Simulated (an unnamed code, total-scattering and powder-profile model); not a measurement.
## The PDF of CdCu2Si2

Space group I4/mmm (no. 139), a = 3.8928 Å, c = 10.0723 Å.

| site | atom | x | y | z |
| --- | --- | --- | --- | --- |
| 2a | Cd | 0 | 0 | 0 |
| 4d | Cu | 1/2 | 0 | 1/4 |
| 4e | Si | 1/2 | 1/2 | 0.1147 |

The structure is made up (other elements in a known structure type) and was relaxed with DFT (PBEsol) in that symmetry; it need not be stable.

Simulated PDF in the usual small-box form: Gaussian pair peaks weighted by bi bj/⟨b⟩² (atomic numbers for X-rays), the baseline −4πρ₀r, resolution damping and a Fourier cut at Qmax. Settings: X-ray weights (bi = Z), Uiso Cd 0.0047, Cu 0.0055, Si 0.0058 Å², Qmax 20 Å⁻¹, Qdamp 0.06 Å⁻¹, Qbroad 0 Å⁻¹, δ₂ 1 Å², r up to 22.0 Å, spherical particle of diameter 20 Å.

Q: Where are the maxima of G(r), and which pairs make the first ones?

| maximum (Å) | G (Å⁻²) | heaviest pairs near it |
| --- | --- | --- |
| 2.37 | 0.9 | Cu–Si 2.376 Å, 4 per Cu on average |
| 3.15 | 4.5 | Cd–Cu 3.183 Å, 8 per Cd on average |
| 3.89 | 2.0 | Cd–Cd 3.893 Å, 4 per Cd on average; Cu–Cu 3.893 Å, 4 per Cu on average; Cd–Si 3.881 Å, 2 per Cd on average |

Weights bi bj/⟨b⟩² an atom pair: Cd–Cd 3.21, Cd–Cu 1.94, Cd–Si 0.94, Cu–Cu 1.17, Cu–Si 0.57, Si–Si 0.27.

Further pairs under 3.3 Å, not among the heaviest above: Si–Si 2.310 Å, 1 per Si; Cu–Cu 2.753 Å, 4 per Cu; Cd–Si 2.985 Å, 8 per Cd.

Maxima of clear prominence from the shortest distance on, r in Å (G in Å⁻²): 2.37 (0.9), 3.15 (4.5), 3.89 (2.0), 4.57 (-0.2), 5.03 (3.7), 5.70 (2.5), 6.30 (2.2), 6.74 (-0.9), 7.43 (1.2), 7.90 (3.1), 8.35 (0.6), 8.72 (2.0), 9.61 (0.5), 10.03 (1.7), 11.08 (0.9), 11.59 (-0.3), 12.33 (1.1), 12.77 (0.4), 13.32 (0.8), 13.98 (0.2), 14.57 (0.3), 15.93 (0.3).

Measured cost: 58 s on 4 threads of Arm Neoverse V1, shared host (unnamed code, cell relaxation, PBEsol, spin-polarised, CdCu2Si2, 5 atoms, k-mesh 9×9×9, cutoff 420 eV).

[A formula made up here can match a known compound.]
